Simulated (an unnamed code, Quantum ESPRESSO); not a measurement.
Entries from a set of simulations; values are calculated unless marked as measured.

Evanescent states of CaSe, rock salt type, lattice constant set to 5.695 Å. Symmetry: Fm-3m, No. 225, cubic system. Conventional cell: a = 5.695 Å, b = 5.695 Å, c = 5.695 Å, α = 90.00°, β = 90.00°, γ = 90.00°. Nearest to Ca lie 6 Se at 2.85 Å. Se has 6 Ca at 2.85 Å nearest. Farther neighbours and most contacts between anions are not listed. The calculation used plane-wave DFT, LDA, GBRV ultrasoft pseudopotentials (and 2 further levels or steps) in Quantum ESPRESSO 7.5 and the unnamed code, with cutoff 40 Ry, fixed occupations, nbnd 20, SCF threshold 1.00e-9 Ry, gbrv-lda-1.5 potentials, 6×6×6 k-mesh, mpi ranks 2, pools 2, omp threads 1 in one of its runs. The gap on the SCF mesh is 1.55 eV. The smallest κ at mid-gap among the four k points, at the zone centre is 0.154 Å⁻¹ and the peak of the smallest κ in the stop band at the zone centre is 0.181 Å⁻¹. The peak of the smallest κ in the stop band at (1/2, 0) is 0.529 Å⁻¹. The peak of the smallest κ in the stop band at (1/2, 1/2) is 0.224 Å⁻¹, the peak of the smallest κ in the stop band at (1/4, 0) is 0.346 Å⁻¹ and the energy of the peak at the zone centre, over the highest filled level is 1.44 eV. The peak at the zone centre by the unnamed code is 0.182 Å⁻¹. With a gap of 1.55 eV on the mesh, the smallest κ at mid-gap among the four k points, at the zone centre is 0.154 Å⁻¹ (LDA, GBRV ultrasoft). For a barrier with the Fermi level at mid-gap the slowest state found, at the zone centre, loses a factor of ten in probability every 7.5 Å or so. The structure was built from a prototype and need not be the compound's stable phase. A semilocal gap is too small, often by a third to a half and by more in narrow-gap crystals, so real barriers decay faster. Spin-orbit coupling is left out; depending on the atoms that carry the levels of interest, it can split and shift them by tens to hundreds of meV.

Measured cost of this study's runs, whether or not they are used above (LDA, CaSe, 4 atoms), on shared hosts:

| program | run | k-mesh | cutoff | hardware | wall time |
| --- | --- | --- | --- | --- | --- |
| unnamed code | SCF and transmission | 6×6×6 | 420 eV | 2 threads of Intel Xeon Platinum 8259CL at 2.50GHz (Skylake/Cascade Lake) | 19 s |

Each time is that of one step. Some steps read the files of earlier runs, which need not all be listed here.

[Hosts, paths, dates, database ids (printed as entryN), source tags and the programs' standing remarks are cut or masked in the printed files.]

[Maps of the electrostatic potential energy from the unnamed code leave out the sawtooth potential of an applied field or a dipole correction, so their vacuum need not be flat; planar profiles and work functions include it.]
